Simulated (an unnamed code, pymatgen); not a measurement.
# TaP3: calculated diffraction lines

Space group Pm-3n (no. 223), a = 4.8408 Å.

```
site  atom    x    y    z
  2a    Ta  1/2  1/2  1/2
  6c     P    0  1/2  1/4
```

A made-up structure: cell and coordinates come from a PBEsol relaxation of a made-up starting structure.

Predict the lines for neutrons of λ = 2.52 Å, 5° to 90° (lines of intensity 1 or more), with no thermal factor.

```tsv
2θ (°)	d (Å)	I	hkl
43.197	3.4230	2.7	110
62.742	2.4204	33.8	200
71.185	2.1649	82.6	210
79.222	1.9763	100.0	211
```

The strongest lines are 211 at 79.22°, 210 at 71.19° and 200 at 62.74°. These are simulated lines (pymatgen; kinematic powder neutron diffraction, constant wavelength, bound coherent scattering lengths of natural elements, Lorentz factor 1/(sin² θ cos θ), nuclear scattering alone).

Intensity goes as |F|² × multiplicity × Lorentz factor, with F = Σ b exp(−B s²) × Σ exp 2πi(hx + ky + lz) over the elements, s = sin θ/λ (b in fm):

| hkl | s (Å⁻¹) | Ta: b·T × phase sum | P: b·T × phase sum | abs F | m | L | I |
| --- | --- | --- | --- | --- | --- | --- | --- |
| 211 | 0.253 | 6.91 × (2.00) | 5.13 × (2.00) | 24.1 | 24 | 3.2 | 100.0 |
| 110 | 0.146 | 6.91 × (2.00) | 5.13 × (-2.00) | 3.6 | 12 | 7.9 | 2.7 |
| 210 | 0.231 | 6.91 × (0.00) | 5.13 × (-4.00) | 20.5 | 24 | 3.6 | 82.6 |

For 211, |F| is 54 % of what all atoms in phase would give; for 110 it is 8 %.

Measured cost of the runs behind these results (TaP3), all on 4 threads of AMD EPYC 7B13 (Zen 3), shared host:

| program | run | level | atoms | k-mesh | cutoff | wall time |
| --- | --- | --- | --- | --- | --- | --- |
| pymatgen | neutron powder pattern | – | – | – | – | 1.3 s |
| unnamed code | cell relaxation | PBEsol | 8 | 6×6×6 | 420 eV | 4.6 s |

[Logs are printed without paths, hosts, clocks, repeated set-up lines and the standing remarks that a program may print on its own settings, such as how far it seeks lower states.]

[A formula made up here can match a known compound.]
